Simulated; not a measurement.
# Simulated STM of Ni monolayer on Ti(0001), started ferromagnetic, part 2 of 5

Aim: Tersoff-Hamann images and vacuum spectra of Ni monolayer on Ti(0001), started ferromagnetic.

Plane-wave DFT, PBE, built-in PAW (the session's first sound run).

So far, work function, upper face (eV): step 2 (relaxing the slab) 4.19.

### 3. Band densities for the images

This step: plane-wave DFT, PBE, built-in PAW; Tersoff-Hamann images.

In the Tersoff-Hamann model the current follows the density of the states between the Fermi level and the bias, at the tip's place. That density is a faint tail, so the mesh is dense, empty bands are added and converged tightly, and narrow windows give the spectrum.

input.yaml

```yaml
crystal:
  lattice:
    - [5.9, 0.0, 0.0]
    - [1.475, 2.5547749412, 0.0]
    - [0.0, 0.0, 26.0529895]
  atoms:
    - { symbol: Ti, position: [0.0, 0.0, 0.326258144] }
    - { symbol: Ti, position: [0.5, 0.0, 0.326258144] }
    - { symbol: Ti, position: [0.33333333, 0.66666667, 0.4161633735] }
    - { symbol: Ti, position: [0.83333333, 0.66666667, 0.4161633735] }
    - { symbol: Ti, position: [-3.05175e-05, -3.20271e-05, 0.5071830128] }
    - { symbol: Ti, position: [0.4999694825, -3.20271e-05, 0.5071830128] }
    - { symbol: Ti, position: [0.3332319, 0.6667707497, 0.5953927547] }
    - { symbol: Ti, position: [0.8332319, 0.6667707497, 0.5953927547] }
    - { symbol: Ni, position: [-0.0001056533, 6.87008e-05, 0.6640145562], spin: 3.0 }
    - { symbol: Ni, position: [0.4998943467, 6.87008e-05, 0.6640145562], spin: 3.0 }
magnetization:
  spin_polarized: true
kpoints:
  mp_grid: { grid: [12, 24, 1] }
hamiltonian:
  xc: pbe
scf:
  occupations: { method: fermi_dirac, width: 0.05 }
  convergence: { dr2_threshold: 1.0e-09 }
  n_extra_bands: 22
efield:
  axis: 3
  dipole_correction: true
  ramp_position: 0.97
  ramp_width: 0.06
output:
  band_densities:
    - { e_range: [-0.1, 0] }
    - { e_range: [-0.5, 0] }
    - { e_range: [-1.0, 0] }
    - { e_range: [0, 0.1] }
    - { e_range: [0, 0.5] }
    - { e_range: [0, 1.0] }
    - { e_range: [-2.0, -1.8] }
    - { e_range: [-1.8, -1.6] }
    - { e_range: [-1.6, -1.4] }
    - { e_range: [-1.4, -1.2] }
    - { e_range: [-1.2, -1.0] }
    - { e_range: [-1.0, -0.8] }
    - { e_range: [-0.8, -0.6] }
    - { e_range: [-0.6, -0.4] }
    - { e_range: [-0.4, -0.2] }
    - { e_range: [-0.2, 0.0] }
    - { e_range: [0.0, 0.2] }
    - { e_range: [0.2, 0.4] }
    - { e_range: [0.4, 0.6] }
    - { e_range: [0.6, 0.8] }
    - { e_range: [0.8, 1.0] }
    - { e_range: [1.0, 1.2] }
    - { e_range: [1.2, 1.4] }
    - { e_range: [1.4, 1.6] }
    - { e_range: [1.6, 1.8] }
    - { e_range: [1.8, 2.0] }
  band_residual_tolerance: 0.0001
  dos: { projected: true, e_range: [-5, 4] }
  write_potential: true
  write_density: true
  volumetric_format: npy
```

Launch:

```bash
> dft run input.yaml --threads 8 --pin off --max-ram 12288MiB --backend cpu --events-out ev --progress --plain --runs-dir out
```

Numbers of over 12 decimals in the logs are rounded to 6 here.

The program printed:

```text
[...]
Crystal: 10 atoms, lattice volume = 392.701 Å³
Basis set: ecut = 420 eV, 7607 PW (Γ)
Bands: 88, of which v1, the nominal top of the filled ones, is band 66 counted from 1 (65 counted from 0)
Symmetry: 2 space group operations
k-points: 146 of 288 (time reversal used)
[...]
Starting moments: Σ|m| = 6 μB on 2 of 10 sites
[...]
SCF iter   1: F=—  HF=-31678.803300 eV  |F-HF|=—  |Δ(HF+E_count)|=         —  Δρ=4.72e-2 (↑4.72e-2 ↓4.17e-2)  dr2=1.48e2  dr2_m=4.90e0  M=1.243 μB ∫|m|=2.054 μB  β_m=0.43  ethr=3.10e-3  p=-0.000 e·Å  D=-3.59e-9 V/Å  ΔV_dip=0.00 eV  dr2_dipole=1.71e1  V_vac-E_F(+/−)=8.04/8.04 eV  ⟨swp⟩=9.0  Hψ=118356  notcnv=0  defer=2
[...]
SCF iter  52: F=-31673.647287 eV  HF=-31673.647287 eV  |F-HF|=4.00e-11  |Δ(HF+E_count)|=  6.91e-11  Δρ=1.54e-7 (↑1.54e-7 ↓1.23e-7)  dr2=2.51e-10  dr2_m=6.35e-12  M=-1.874 μB ∫|m|=2.379 μB  ethr=1.00e-12  p=0.002 e·Å  D=8.34e-4 V/Å  ΔV_dip=-0.02 eV  dr2_dipole=5.34e-13  V_vac-E_F(+/−)=4.20/4.22 eV  ⟨swp⟩=15.0  Hψ=117056  notcnv=0
SCF 1 converged in 52 iterations: F = -31673.647287 eV  dr2 = 2.51e-10
[...]
Symmetry: 1 space group operations
Starting moments: Σ|m| = 7.2 μB on 4 of 10 sites
SCF iter   1: F=—  HF=-31678.600114 eV  |F-HF|=—  |Δ(HF+E_count)|=         —  Δρ=4.55e-2 (↑4.55e-2 ↓3.88e-2)  dr2=1.06e2  dr2_m=4.70e0  M=1.394 μB ∫|m|=2.459 μB  β_m=0.46  ethr=3.10e-3  p=-0.000 e·Å  D=-3.59e-9 V/Å  ΔV_dip=0.00 eV  dr2_dipole=7.81e0  V_vac-E_F(+/−)=8.12/8.12 eV  ⟨swp⟩=9.0  Hψ=118169  notcnv=0  defer=2
[...]
efield: sawtooth ramp at fractional position 0.9700 (kept from the solve that this one continues, or follows in the run), width 0.0600; the density the first Hamiltonian is built on has a dipole p = -0.000 e·Å; the dipole correction subtracts the counter field D = -3.59e-9 V/Å, which shifts the + side's vacuum level by +0.00 eV against the − side's; the planar-averaged density in the ramp window peaks in size at 7.1e-6 e/Å³
[...]
SCF iter   2: F=—  HF=-31674.301151 eV  |F-HF|=—  |Δ(HF+E_count)|=    4.30e0  Δρ=3.43e-2 (↑3.43e-2 ↓2.39e-2)  dr2=3.89e1  dr2_m=2.46e0  M=1.103 μB ∫|m|=2.002 μB  β_m=0.50  ethr=3.10e-3  p=0.118 e·Å  D=5.45e-2 V/Å  ΔV_dip=-1.42 eV  dr2_dipole=6.04e0  V_vac-E_F(+/−)=5.17/6.59 eV  ⟨swp⟩=3.4  Hψ=45021  notcnv=0  defer=1303
[...]
SCF iter   4: F=—  HF=-31673.647287 eV  |F-HF|=—  |Δ(HF+E_count)|=   3.29e-9  Δρ=6.11e-7 (↑5.96e-7 ↓6.11e-7)  dr2=1.34e-8  dr2_m=8.23e-13  M=-1.874 μB ∫|m|=2.379 μB  β_m=0.36  ethr=1.00e-12  p=0.002 e·Å  D=8.34e-4 V/Å  ΔV_dip=-0.02 eV  dr2_dipole=2.22e-9  V_vac-E_F(+/−)=4.20/4.22 eV  ⟨swp⟩=1.0  Hψ=58923  notcnv=0
[...]
NSCF: frozen V_eff on 146 k-points
[...]
SCF converged after 52 iterations
Magnetization: -1.8742 μB (65.0629 up, 66.9371 down)
Absolute magnetization: 2.3809 μB (∫|ρ↑−ρ↓|, with the PAW one-centre terms)
[...]
Per-site moments (μB) at R_I (Å): [(-0.647951, 1.194628), (-0.647951, 1.194628), (0.077942, 1.194628), (0.077942, 1.194628), (-0.030106, 1.179850), (-0.030106, 1.179850), (0.010387, 1.018524), (0.010387, 1.018524), (0.00625508, 1.018524), (0.00625508, 1.018524)]
Free energy (F): -31673.647287 eV
[...]
Internal energy: -31673.530008 eV  (E = F + TS)
E sigma→0 (E₀):  -31673.588647 eV
Entropy (-TS):   -0.117279 eV (-11.728 meV/atom)
Fermi energy:    3.332766 eV
Dipole field:    D = 0.000833 V/Å  (p = 0.001808 e·Å, saw-weighted, corrected)
Work function:   Φ+ = 4.2016 eV   Φ− = 4.2233 eV
[...]
--- Band table (eV; the first three rows and the last of 292) ---
  k-point 0 ↑: bands = [... 62 lower, 3.3180, 3.4735, 3.8085, 3.8761, 3.9361, 4.0876, 4.0876, 4.1785, ... 18 higher]
  k-point 1 ↑: bands = [... 62 lower, 3.3393, 3.4437, 3.7915, 3.8520, 3.8928, 4.0370, 4.1165, 4.1457, ... 18 higher]
  k-point 2 ↑: bands = [... 62 lower, 3.3515, 3.3739, 3.6990, 3.7760, 3.8225, 3.9295, 4.0538, 4.0832, ... 18 higher]
  k-point 145 ↓: bands = [... 62 lower, 2.6927, 2.6927, 2.9971, 2.9971, 3.2045, 3.2045, 3.4668, 3.4668, ... 18 higher]
--- Band densities, each state counted as filled ---
  window                                       electrons  max residual (eV)  cut levels
  e_range: [-0.1, 0]                 0.614583 + 0.666667             1.8e-6           0
  e_range: [-0.5, 0]                 2.746528 + 3.798611             2.2e-6           0
  e_range: [-1, 0]                   6.993056 + 8.447917             2.2e-6           0
  e_range: [0, 0.1]                  0.881944 + 0.451389             3.4e-6           0
  e_range: [0, 0.5]                  3.881944 + 3.496528             3.5e-5           0
  e_range: [0, 1]                    9.173611 + 8.423611             4.9e-5           0
  e_range: [-2, -1.8]                0.791667 + 1.114583             1.7e-6           0
  e_range: [-1.8, -1.6]              2.184028 + 1.965278             1.7e-6           0
  e_range: [-1.6, -1.4]              2.489583 + 2.604167             1.3e-6           0
  e_range: [-1.4, -1.2]              1.829861 + 1.895833             1.5e-6           0
  e_range: [-1.2, -1]                1.729167 + 1.756944             1.3e-6           0
  e_range: [-1, -0.8]                1.437500 + 1.802083             1.0e-6           0
  e_range: [-0.8, -0.6]              1.673611 + 1.934028             1.0e-6           0
  e_range: [-0.6, -0.4]              1.600694 + 1.812500             1.8e-6           0
  e_range: [-0.4, -0.2]              0.854167 + 1.118056             2.2e-6           0
  e_range: [-0.2, 0]                 1.427083 + 1.781250             1.9e-6           0
  e_range: [0, 0.2]                  1.503472 + 1.232639             6.2e-6           0
  e_range: [0.2, 0.4]                1.354167 + 1.781250             6.7e-6           0
  e_range: [0.4, 0.6]                1.875000 + 1.052083             3.5e-5           0
  e_range: [0.6, 0.8]                1.934028 + 2.496528             3.8e-5           0
  e_range: [0.8, 1]                  2.506944 + 1.861111             4.9e-5           0
  e_range: [1, 1.2]                  2.038194 + 1.736111             4.5e-5           0
  e_range: [1.2, 1.4]                1.725694 + 2.239583             3.4e-5           0
  e_range: [1.4, 1.6]                1.819444 + 1.131944             2.7e-5           0
  e_range: [1.6, 1.8]                1.145833 + 1.343750             3.6e-6           0
  e_range: [1.8, 2]                  1.000000 + 1.121528             4.6e-6           0
```

The job ended after 19 min (8 threads of Arm Neoverse V2, shared host; peak memory 9.2 GiB).

Reading the cycles: dr2 is the Hartree energy of the density residual (eV), the measure of convergence; HF is the Harris–Foulkes estimate of the energy, which meets the free energy F at convergence.

This step gave:

```yaml
energy_at_zero_smearing: -31673.5886 eV
total_moment: -1.874 μB
work_function_upper_face: 4.202 eV
work_function_lower_face: 4.223 eV
dipole_along_the_normal: 0.001808 e·Å
decay_constant_at_minus_0p1_v: 1.161 Å⁻¹
decay_constant_at_minus_0p5_v: 1.199 Å⁻¹
decay_constant_at_minus_1_v: 1.169 Å⁻¹
decay_constant_at_plus_0p1_v: 1.104 Å⁻¹
decay_constant_at_plus_0p5_v: 1.038 Å⁻¹
decay_constant_at_plus_1_v: 1.007 Å⁻¹
step_between_the_vacuum_levels: -0.02173 eV
```

Tip height over the top atom over a1 and a2. Constant current at the density 1.402e-04 e/Å^3, sample bias +0.5 V.

Values in Å, 12 rows by 16 columns, each cell a mean:
```
3.030 3.026 3.014 2.999 2.990 2.995 3.007 3.022 3.030 3.026 3.014 2.999 2.990 2.995 3.007 3.022
3.024 3.023 3.015 3.002 2.991 2.992 3.001 3.014 3.024 3.023 3.015 3.002 2.991 2.992 3.001 3.014
3.015 3.016 3.011 3.002 2.991 2.989 2.995 3.005 3.015 3.016 3.011 3.002 2.991 2.989 2.995 3.005
3.002 3.005 3.003 2.998 2.991 2.988 2.990 2.995 3.002 3.005 3.003 2.998 2.991 2.988 2.990 2.995
2.993 2.995 2.994 2.993 2.990 2.989 2.989 2.990 2.993 2.995 2.994 2.993 2.990 2.989 2.989 2.990
2.988 2.987 2.986 2.987 2.989 2.990 2.991 2.990 2.988 2.987 2.986 2.987 2.989 2.990 2.991 2.990
2.990 2.983 2.980 2.981 2.988 2.994 2.997 2.996 2.990 2.983 2.980 2.981 2.988 2.994 2.997 2.996
2.996 2.986 2.979 2.979 2.987 2.997 3.003 3.004 2.996 2.986 2.979 2.979 2.987 2.997 3.003 3.004
3.006 2.994 2.983 2.979 2.986 2.999 3.010 3.013 3.006 2.994 2.983 2.979 2.986 2.999 3.010 3.013
3.018 3.005 2.991 2.982 2.987 3.000 3.014 3.022 3.018 3.005 2.991 2.982 2.987 3.000 3.014 3.022
3.026 3.015 2.999 2.988 2.988 3.000 3.015 3.026 3.026 3.015 2.999 2.988 2.988 3.000 3.015 3.026
3.031 3.022 3.008 2.994 2.989 2.998 3.013 3.026 3.031 3.022 3.008 2.994 2.989 2.998 3.013 3.026
```
Columns: a1 from 0 to 0.95; rows upwards: a2 from 0 to 0.95.

Tip height over the top atom over a1 and a2. Constant current at the density 4.047e-05 e/Å^3, sample bias -0.1 V, tip polarisation 0.4 along the up spin.

Ten even steps from '_' (2.968 Å) to '@' (3.036 Å):
```
@@@@%%**==----==##%%@@@@%%**==----==##%%
@@@@%%**==----==**%%@@@@%%**==----==**%%
%%%%%%**==----==++##%%%%%%**==----==++##
##%%##**++------++**##%%##**++------++**
**##****====----==++**##****====----==++
++++++++==--------==++++++++==--------==
==========----------==========----------
----------------------------------------
::::::::::----------::::::::::----------
::........::--------::........::--------
::..____..::--====--::..____..::--====--
--..______..--==++==--..______..--==++==
==::______..--==++++==::______..--==++++
++--..____..--++****++--..____..--++****
**==::____..--++####**==::____..--++####
##++--..__..--++##%%##++--..__..--++##%%
%%##==::....--++##%%%%##==::....--++##%%
@@%%++--....--++%%@@@@%%++--....--++%%@@
@@%%**==::::--++##@@@@%%**==::::--++##@@
@@@@##++--::--++##@@@@@@##++--::--++##@@
```
Columns: a1 from 0 to 0.95; rows upwards: a2 from 0 to 0.95.

Tip height over the top atom over a1 and a2. Constant current at the density 1.136e-04 e/Å^3, sample bias -0.5 V.

Ten even steps from '_' (2.962 Å) to '@' (3.061 Å):
```
@@@@##++::....--**%%@@@@##++::....--**%%
@@@@##++--....--++##@@@@##++--....--++##
%%%%##++--....::==**%%%%##++--....::==**
######++--..__..--++######++--..__..--++
++****++--..____::==++****++--..____::==
==++++==--..____..--==++++==--..____..--
--====--::..____..::--====--::..____..::
::------::..______..::------::..______..
..::::::......__......::::::......__....
........................................
....______....::::::....______....::::::
::..______..::------::..______..::------
--::______..::--====--::______..::--====
==--..____..--==++++==--..____..--==++++
++==::____..--++****++==::____..--++****
##++--..__..--++######++--..__..--++####
%%**==::__..--++##%%%%**==::__..--++##%%
@@##++--....--++##@@@@##++--....--++##@@
@@%%**--....::++##@@@@%%**--....::++##@@
@@@@##==::..::==##@@@@@@##==::..::==##@@
```
Columns: a1 from 0 to 0.95; rows upwards: a2 from 0 to 0.95.

Tip height over the top atom over a1 and a2. Constant current at the density 1.146e-04 e/Å^3, sample bias -0.5 V, tip polarisation 0.4 along the up spin.

Values in Å, 12 rows by 16 columns, each cell a mean:
```
3.056 3.048 3.025 2.996 2.977 2.987 3.013 3.041 3.056 3.048 3.025 2.996 2.977 2.987 3.013 3.041
3.045 3.044 3.026 3.000 2.976 2.978 2.998 3.025 3.045 3.044 3.026 3.000 2.976 2.978 2.998 3.025
3.028 3.032 3.021 2.999 2.975 2.971 2.983 3.006 3.028 3.032 3.021 2.999 2.975 2.971 2.983 3.006
3.005 3.012 3.008 2.994 2.975 2.967 2.972 2.986 3.005 3.012 3.008 2.994 2.975 2.967 2.972 2.986
2.987 2.993 2.993 2.986 2.975 2.969 2.970 2.976 2.987 2.993 2.993 2.986 2.975 2.969 2.970 2.976
2.977 2.978 2.978 2.977 2.976 2.975 2.975 2.975 2.977 2.978 2.978 2.977 2.976 2.975 2.975 2.975
2.979 2.972 2.967 2.969 2.977 2.985 2.989 2.988 2.979 2.972 2.967 2.969 2.977 2.985 2.989 2.988
2.993 2.977 2.966 2.965 2.978 2.994 3.005 3.006 2.993 2.977 2.966 2.965 2.978 2.994 3.005 3.006
3.012 2.992 2.972 2.965 2.979 3.000 3.018 3.025 3.012 2.992 2.972 2.965 2.979 3.000 3.018 3.025
3.035 3.013 2.986 2.971 2.979 3.003 3.029 3.042 3.035 3.013 2.986 2.971 2.979 3.003 3.029 3.042
3.050 3.030 3.002 2.979 2.978 3.002 3.030 3.050 3.050 3.030 3.002 2.979 2.978 3.002 3.030 3.050
3.058 3.043 3.015 2.987 2.978 2.996 3.026 3.051 3.058 3.043 3.015 2.987 2.978 2.996 3.026 3.051
```
Columns: a1 from 0 to 0.95; rows upwards: a2 from 0 to 0.95.

Density over a1 and a2. Constant height 5 Å over the top atom, sample bias -0.1 V.

Values in units of 1e-7 e/Å³, 12 rows by 16 columns, each cell a mean:
```
4.0 4.0 4.0 4.0 4.0 4.0 4.0 4.0 4.0 4.0 4.0 4.0 4.0 4.0 4.0 4.0
4.0 4.0 4.0 4.0 4.0 4.0 4.0 4.0 4.0 4.0 4.0 4.0 4.0 4.0 4.0 4.0
4.0 4.0 4.0 4.0 4.0 4.0 4.0 4.0 4.0 4.0 4.0 4.0 4.0 4.0 4.0 4.0
4.0 4.0 4.0 4.0 4.0 4.0 4.0 4.0 4.0 4.0 4.0 4.0 4.0 4.0 4.0 4.0
4.0 4.0 4.0 4.0 4.0 4.0 4.0 4.0 4.0 4.0 4.0 4.0 4.0 4.0 4.0 4.0
4.0 4.0 4.0 4.0 4.0 4.0 4.0 4.0 4.0 4.0 4.0 4.0 4.0 4.0 4.0 4.0
4.0 4.0 4.0 4.0 4.0 4.0 4.0 4.0 4.0 4.0 4.0 4.0 4.0 4.0 4.0 4.0
4.0 4.0 4.0 4.0 4.0 4.0 4.0 4.0 4.0 4.0 4.0 4.0 4.0 4.0 4.0 4.0
4.0 4.0 4.0 4.0 4.0 4.0 4.0 4.0 4.0 4.0 4.0 4.0 4.0 4.0 4.0 4.0
4.0 4.0 4.0 4.0 4.0 4.0 4.0 4.0 4.0 4.0 4.0 4.0 4.0 4.0 4.0 4.0
4.0 4.0 4.0 4.0 4.0 4.0 4.0 4.0 4.0 4.0 4.0 4.0 4.0 4.0 4.0 4.0
4.0 4.0 4.0 4.0 4.0 4.0 4.0 4.0 4.0 4.0 4.0 4.0 4.0 4.0 4.0 4.0
```
Columns: a1 from 0 to 0.95; rows upwards: a2 from 0 to 0.95.

Table of local density of states 4 A over the top atom by energy, zero at the Fermi level; values in e/(Å³ eV):

```
energy (eV)  mean over the cell  over the first top atom  over the second top atom  over Ni (atom 9)  over Ti (atom 7)
      -1.90              7.8e-6                   7.5e-6                    7.5e-6            7.5e-6            8.0e-6
      -1.70              2.1e-5                   2.0e-5                    2.0e-5            2.0e-5            2.1e-5
      -1.50              1.5e-5                   1.4e-5                    1.4e-5            1.4e-5            1.6e-5
      -1.30              4.5e-6                   3.1e-6                    3.1e-6            3.1e-6            5.1e-6
      -1.10              1.9e-5                   1.9e-5                    1.9e-5            1.9e-5            1.9e-5
      -0.90              6.9e-5                   7.2e-5                    7.2e-5            7.2e-5            6.8e-5
      -0.70              1.7e-6                   1.4e-6                    1.4e-6            1.4e-6            1.8e-6
      -0.50              8.7e-6                   9.3e-6                    9.3e-6            9.3e-6            8.1e-6
      -0.30              5.0e-6                   5.3e-6                    5.3e-6            5.3e-6            4.7e-6
      -0.10              4.3e-5                   4.4e-5                    4.4e-5            4.4e-5            4.2e-5
      -0.05              4.3e-5                   4.3e-5                    4.3e-5            4.3e-5            4.3e-5
       0.05              3.3e-5                   3.2e-5                    3.2e-5            3.2e-5            3.3e-5
       0.10              3.6e-5                   3.5e-5                    3.5e-5            3.5e-5            3.6e-5
       0.30              4.0e-5                   4.1e-5                    4.1e-5            4.1e-5            4.0e-5
       0.50              2.4e-5                   2.5e-5                    2.5e-5            2.5e-5            2.4e-5
       0.70              9.0e-5                   9.1e-5                    9.1e-5            9.1e-5            8.9e-5
       0.90              1.2e-4                   1.3e-4                    1.3e-4            1.3e-4            1.2e-4
       1.10              2.8e-4                   2.9e-4                    2.9e-4            2.9e-4            2.8e-4
       1.30              1.2e-4                   1.2e-4                    1.2e-4            1.2e-4            1.2e-4
       1.50              2.3e-4                   2.3e-4                    2.3e-4            2.3e-4            2.3e-4
       1.70              4.9e-4                   4.9e-4                    4.9e-4            4.9e-4            4.9e-4
       1.90              2.9e-4                   2.9e-4                    2.9e-4            2.9e-4            2.9e-4
```

(Continued in part 3 of 5.)

[Logs are printed without paths, hosts, clocks, repeated set-up lines and the standing remarks that a program may print on its own settings, such as how far it seeks lower states.]

[Hosts, paths, dates, database ids (printed as entryN), source tags and the programs' standing remarks are cut or masked in the printed files.]
